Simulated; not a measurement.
# What other settings do to the phonons of Tl2Se (model cell, started as antifluorite), part 2 of 2

Which inputs matter for the phonons of Tl2Se (model cell, started as antifluorite), and which break the run?

DFT PBE, scalar-relativistic, plane waves, PAW.

So far, highest frequency on the path or at a solved wavevector (cm⁻¹): step 3 (response at finite wavevector) 103.

The structure was built from a prototype and need not be the compound's stable phase.

### 5. Test: a typed displacement of 0.002 Å

The change under test: a typed displacement of 0.002 Å. A short step drowns in force noise and a long one picks up anharmonic terms. Against the base run the input also has finite displacements, to which this key belongs, in place of linear response, in a 2×2×2 supercell.

input.yaml reads:

```yaml
crystal:
  lattice:
    - [0.0, 3.7870920244, 3.7870920244]
    - [3.7870920244, 0.0, 3.7870920244]
    - [3.7870920244, 3.7870920244, 0.0]
  atoms:
    - { symbol: Se, position: [0.0, 0.0, 0.0] }
    - { symbol: Tl, position: [0.25, 0.25, 0.25] }
    - { symbol: Tl, position: [0.75, 0.75, 0.75] }
kpoints:
  mp_grid: { grid: [8, 8, 8] }
hamiltonian:
  xc: pbe
scf:
  occupations: { method: gaussian, width: 0.02 }
output:
  eigenvalues: true
phonons:
  method: fd
  supercell: [2, 2, 2]
  temperatures: { t_max: 1000, t_step: 50 }
  qpath:
    path:
      - [[0.0, 0.0, 0.0], [0.5, 0.0, 0.5], [0.625, 0.25, 0.625]]
      - [[0.375, 0.375, 0.75], [0.0, 0.0, 0.0], [0.5, 0.5, 0.5], [0.5, 0.25, 0.75], [0.5, 0.0, 0.5]]
    npoints: 10
  amplitude: 0.002
```

Command:

```
$ dft run input.yaml --threads 4 --pin off --max-ram 7168MiB --backend cpu --events-out ev --progress --plain --runs-dir out
```

Numbers of over 12 decimals in the logs are rounded to 6 here.

Output:

```text
Warning: phonons: the dynamical matrix that this run interpolates holds no multipole term above the dipole-dipole one, and a site of this crystal is no centre of inversion, so its interpolated transverse optical and acoustic branches and sound speeds can stay off near Gamma, and the density of states and the thermodynamics with them. What a run solves at a wave vector of phonons.qpoints, Gamma apart, where the deck admits one, is free of this, and under fd what a larger phonons.supercell samples
Engine: dft, aarch64-unknown-linux-gnu
Pseudopotentials: kind: paw
Pseudopotential: Se, paw, valence charge 16, recommended cutoff 420 eV (normal), Se.paw
Pseudopotential: Tl, paw, valence charge 13, recommended cutoff 420 eV (normal), Tl.paw
Functional definition: PBE
  parameter kappa = 0.804
  parameter beta = 0.066725
  exchange = pbe_x(kappa = kappa, mu = beta*pi^2/3)
  correlation = pbe_c(beta = beta)
Crystal: 24 atoms, lattice volume = 869.036 Å³
Basis set: ecut = 420 eV, 16889 PW (Γ), exchange–correlation on 144×144×144 points (8 copies of the dense FFT grid, shifted against one another)
Bands: 192, of which v1, the nominal top of the filled ones, is band 168 counted from 1 (167 counted from 0)
Symmetry: 384 space group operations
k-points: 8 of 64
Non-local potential: Se, projectors of the file, l = 0: 2, l = 1: 2, l = 2: 3, l = 3: 1
Non-local potential: Tl, projectors of the file, l = 0: 2, l = 1: 2, l = 2: 2, l = 3: 1
PAW form: soft (Blöchl's): semilocal exchange-correlation on the pseudo side does not see the compensation charge
PAW one-centre angular grid: Se, 590 points (default); XC on 64 Gauss nodes
PAW one-centre angular grid: Tl, 590 points (default); XC on 64 Gauss nodes
Initial density: handed on by an earlier stage of this run
Initial wavefunctions: those handed on with the density
Functional: x = pbe(κ = 0.804, μ = 0.219515), c = pbe(β = 0.066725)
SCF iter   1: F=—  HF=-226866.467580 eV  |F-HF|=—  |Δ(HF+E_count)|=         —  Δρ=5.68e-8  dr2=3.33e-11  ethr=1.00e-12  ⟨swp⟩=3.0  Hψ=3985  notcnv=0
preconditioner: auto → Resta (q_TF=auto, 2.329 Å⁻¹)  ε∞=4.4  [insulator: Δε(μ)=0.149 eV  Ē_g=10.940 eV  σ=0.020 eV  W_gap=1.00  n_scr=168 (ndim 8)  ℏωp=20.2 eV  f_vac=0.120  D(μ)=0.00/eV (n_scr^D=0)  ε∞_Penn≈4.4]
SCF iter   2: F=-226866.467580 eV  HF=-226866.467580 eV  |F-HF|=1.46e-10  |Δ(HF+E_count)|=  2.91e-11  Δρ=3.46e-8  dr2=1.07e-11  ethr=1.00e-12  ⟨swp⟩=3.0  Hψ=3936  notcnv=0
SCF 1 converged in 2 iterations: F = -226866.467580 eV  dr2 = 1.07e-11
[...]
Bands: 26, of which v1, the nominal top of the filled ones, is band 21 counted from 1 (20 counted from 0)
Symmetry: 48 space group operations
k-points: 29 of 512
[...]
eigensolver tolerance schedule: the retry pair's looser diagonalisation over-reported the residual by 92462.42 of it (diagonalisation noise at 0.81 of the residual, at the tolerance the schedule requests for it); recorded, not acted on — ethr = c·dr2/N_el stays at c = 1.0e-1
[...]
SCF 2 converged in 2 iterations: F = -28358.308447 eV  dr2 = 1.42e-10
[...]
k-points: 59 of 512 (irreducible under 8 space group operations, time reversal used)
[...]
eigensolver tolerance schedule: the retry pair's looser diagonalisation over-reported the residual by 41766.01 of it (diagonalisation noise at 0.20 of the residual, at the tolerance the schedule requests for it); recorded, not acted on — ethr = c·dr2/N_el stays at c = 1.0e-1
[...]
SCF 3 converged in 3 iterations: F = -28358.308447 eV  dr2 = 4.34e-12
NSCF: frozen V_eff on 59 k-points
NSCF: frozen V_eff on 59 k-points
[...]
DFPT response loops at Γ: preconditioner auto → Resta (q_TF=auto, 2.329 Å⁻¹)  ε∞=20.1 (no band partly filled); β = 1.00, the filter's whole step (`scf.mixing.beta` (0.50) is not read by the response loops at its default; to damp them type it under 1.00, their step now; it binds the ground state too); Broyden in place of MSR1
k-points: 163 of 1728 (irreducible under 8 space group operations, time reversal used)
[...]
SCF 4 converged in 7 iterations: F = -28358.309968 eV  dr2 = 1.43e-12
NSCF: frozen V_eff on 163 k-points
NSCF: frozen V_eff on 106 k-points
Symmetry: 8 space group operations
k-points: 13 of 64 (time reversal used)
[...]
```

Run time: 72 s. Hardware: 4 threads of Arm Neoverse V2, shared host; peak memory 4 GiB.

The run was cut off at its time limit.

The program's message: “Warning: rende”

### 6. Test: Fermi-Dirac smearing 0.025 eV

The change under test: Fermi-Dirac smearing 0.025 eV. Smearing changes how the states near the Fermi level or the gap screen a displacement.

Edit input.yaml of step 5 so:

```diff
@@ -14,3 +14,3 @@
 scf:
-  occupations: { method: gaussian, width: 0.02 }
+  occupations: { method: fermi_dirac, width: 0.025 }
 output:
@@ -18,4 +18,4 @@
 phonons:
-  method: fd
-  supercell: [2, 2, 2]
+  method: dfpt
+  qmesh: [2, 2, 2]
   temperatures: { t_max: 1000, t_step: 50 }
@@ -26,2 +26 @@
     npoints: 10
-  amplitude: 0.002
```

Output:

```text
Warning: phonons: the dynamical matrix that this run interpolates holds no multipole term above the dipole-dipole one, and a site of this crystal is no centre of inversion, so its interpolated transverse optical and acoustic branches and sound speeds can stay off near Gamma, and the density of states and the thermodynamics with them. What a run solves at a wave vector of phonons.qpoints, Gamma apart, where the deck admits one, is free of this, and under fd what a larger phonons.supercell samples
Engine: dft, aarch64-unknown-linux-gnu
Pseudopotentials: kind: paw
Pseudopotential: Se, paw, valence charge 16, recommended cutoff 420 eV (normal), Se.paw
Pseudopotential: Tl, paw, valence charge 13, recommended cutoff 420 eV (normal), Tl.paw
Functional definition: PBE
  parameter kappa = 0.804
  parameter beta = 0.066725
  exchange = pbe_x(kappa = kappa, mu = beta*pi^2/3)
  correlation = pbe_c(beta = beta)
Crystal: 3 atoms, lattice volume = 108.629 Å³
Basis set: ecut = 420 eV, 2109 PW (Γ), exchange–correlation on 72×72×72 points (8 copies of the dense FFT grid, shifted against one another)
Bands: 26, of which v1, the nominal top of the filled ones, is band 21 counted from 1 (20 counted from 0)
Symmetry: 48 space group operations
k-points: 29 of 512
Non-local potential: Se, projectors of the file, l = 0: 2, l = 1: 2, l = 2: 3, l = 3: 1
Non-local potential: Tl, projectors of the file, l = 0: 2, l = 1: 2, l = 2: 2, l = 3: 1
PAW form: soft (Blöchl's): semilocal exchange-correlation on the pseudo side does not see the compensation charge
PAW one-centre angular grid: Se, 590 points (default); XC on 64 Gauss nodes
PAW one-centre angular grid: Tl, 590 points (default); XC on 64 Gauss nodes
Initial density: superposition of atomic densities (neutral atoms: chi_scale 0, normalization atom), corrected by the library's trained network
Initial wavefunctions: pseudopotential atomic-orbital guess
Functional: x = pbe(κ = 0.804, μ = 0.219515), c = pbe(β = 0.066725)
SCF iter   1: F=—  HF=-28358.309702 eV  |F-HF|=—  |Δ(HF+E_count)|=         —  Δρ=5.70e-4  dr2=5.96e-4  ethr=1.77e-3  ⟨swp⟩=6.1  Hψ=3131  notcnv=0
preconditioner: auto → none  [insulator: Δε(μ)=0.135 eV  Ē_g=11.887 eV  σ=0.025 eV  W_gap=0.87  n_scr=14 (ndim 8)  ℏωp=20.2 eV  f_vac=0.119  D(μ)=0.22/eV (n_scr^D=0)  ε∞_Penn≈3.9]
SCF iter   2: F=—  HF=-28358.308253 eV  |F-HF|=—  |Δ(HF+E_count)|=   1.45e-3  Δρ=3.68e-4  dr2=2.87e-4  ethr=1.42e-6  ⟨swp⟩=2.3  Hψ=1556  notcnv=0  defer=9
SCF iter   3: F=—  HF=-28358.308411 eV  |F-HF|=—  |Δ(HF+E_count)|=   1.58e-4  Δρ=1.90e-4  dr2=6.40e-5  ethr=6.82e-7  ⟨swp⟩=2.0  Hψ=1175  notcnv=0  defer=9
SCF iter   4: F=—  HF=-28358.308527 eV  |F-HF|=—  |Δ(HF+E_count)|=   1.16e-4  Δρ=7.94e-5  dr2=1.30e-5  ethr=1.52e-7  ⟨swp⟩=2.0  Hψ=975  notcnv=0  defer=9
SCF iter   5: F=—  HF=-28358.308559 eV  |F-HF|=—  |Δ(HF+E_count)|=   3.26e-5  Δρ=2.29e-5  dr2=9.79e-7  ethr=3.08e-8  ⟨swp⟩=2.6  Hψ=1173  notcnv=0  defer=9
SCF iter   6: F=—  HF=-28358.308562 eV  |F-HF|=—  |Δ(HF+E_count)|=   2.48e-6  Δρ=8.59e-6  dr2=7.29e-8  ethr=2.33e-9  ⟨swp⟩=2.2  Hψ=1083  notcnv=0  defer=9
SCF iter   7: F=—  HF=-28358.308562 eV  |F-HF|=—  |Δ(HF+E_count)|=   1.64e-7  Δρ=1.06e-6  dr2=1.13e-9  ethr=1.74e-10  ⟨swp⟩=2.1  Hψ=1197  notcnv=0  defer=9
SCF iter   8: F=—  HF=-28358.308562 eV  |F-HF|=—  |Δ(HF+E_count)|=  3.35e-10  Δρ=5.01e-7  dr2=2.32e-10  ethr=2.68e-12  ⟨swp⟩=2.0  Hψ=1339  notcnv=0  defer=9
SCF iter   9: F=—  HF=-28358.308562 eV  |F-HF|=—  |Δ(HF+E_count)|=  4.73e-11  Δρ=2.67e-7  dr2=5.88e-11  ethr=1.00e-12  ⟨swp⟩=1.1  Hψ=733  notcnv=0  defer=9
SCF iter  10: F=-28358.308562 eV  HF=-28358.308562 eV  |F-HF|=3.64e-12  |Δ(HF+E_count)|=  7.28e-12  Δρ=9.85e-9  dr2=8.42e-14  ethr=1.00e-12  ⟨swp⟩=7.0  Hψ=3720  notcnv=0
SCF 1 converged in 10 iterations: F = -28358.308562 eV  dr2 = 8.42e-14
[...]
eigensolver tolerance schedule: the retry pair's looser diagonalisation over-reported the residual by 116377.64 of it (diagonalisation noise at 1.27 of the residual, at the tolerance the schedule requests for it); recorded, not acted on — ethr = c·dr2/N_el stays at c = 1.0e-1
[...]
SCF 2 converged in 3 iterations: F = -28358.308562 eV  dr2 = 9.34e-12
k-points: 59 of 512 (irreducible under 8 space group operations, time reversal used)
[...]
SCF 3 converged in 5 iterations: F = -28358.308447 eV  dr2 = 4.56e-11
NSCF: frozen V_eff on 59 k-points
NSCF: frozen V_eff on 59 k-points
[...]
DFPT response loops at Γ: preconditioner auto → Resta (q_TF=auto, 2.329 Å⁻¹)  ε∞=20.1 (no band partly filled); β = 1.00, the filter's whole step (`scf.mixing.beta` (0.50) is not read by the response loops at its default; to damp them type it under 1.00, their step now; it binds the ground state too); Broyden in place of MSR1
k-points: 163 of 1728 (irreducible under 8 space group operations, time reversal used)
[...]
SCF 4 converged in 7 iterations: F = -28358.309968 eV  dr2 = 1.43e-12
NSCF: frozen V_eff on 163 k-points
NSCF: frozen V_eff on 106 k-points
[...]
DFPT response loops at q = (0, 0, 0) (fractional): preconditioner auto → Kerker (q_TF=auto, 2.329 Å⁻¹) (partly filled bands, converged f_vac=0.120); β = 1.00, the filter's whole step (`scf.mixing.beta` (0.50) is not read by the response loops under this deck's `scf.mixing.preconditioner`; to damp them name `kerker` or `kerker_dos`, under which they read `scf.mixing.beta`, and type it under 1.00, their step now; both keys bind the ground state too); Broyden in place of MSR1
NSCF: frozen V_eff on 300 k-points
DFPT response loops at q = (0, 0, -0.5) (fractional): mixed as the last ones told, above
```

Elapsed: 60 s, on 4 threads; peak memory 1.2 GiB.

The run was cut off at the time limit after its SCF cycle had converged; no result of it is taken.

The program's message: “Warning: rende”

### 7. Outcome

```yaml
highest_optical_mode_at_the_zone_centre_no_lo_to_term_base: 76.0 cm⁻¹
lowest_optical_zone_centre_mode_base: 52.8 cm⁻¹
```

With finite displacements in the unit cell alone the run was refused at the start: finite displacements without a supercell. With a typed displacement of 0.002 Å the run was stopped at its time limit after 72 s, which says nothing on the setting. With Fermi-Dirac smearing 0.025 eV the run was stopped at its time limit after 60 s, which says nothing on the setting. The base run itself has imaginary modes: it ran to its end, but the structure is not a minimum. Where the field response was not run the interpolation lacks the dipole term, so the LO-TO splitting is missing from branches, density of states and sums. Spin-orbit coupling is left out, which can matter for the heavy elements here. The starting cell was built on a prototype and not taken from a measurement, so the phase need not exist. These are harmonic frequencies at zero temperature: anharmonic shifts, linewidths and thermal expansion are left out.

[Logs are printed without paths, hosts, clocks, repeated set-up lines and the standing remarks that a program may print on its own settings, such as how far it seeks lower states.]

[Hosts, paths, dates, database ids (printed as entryN), source tags and the programs' standing remarks are cut or masked in the printed files.]
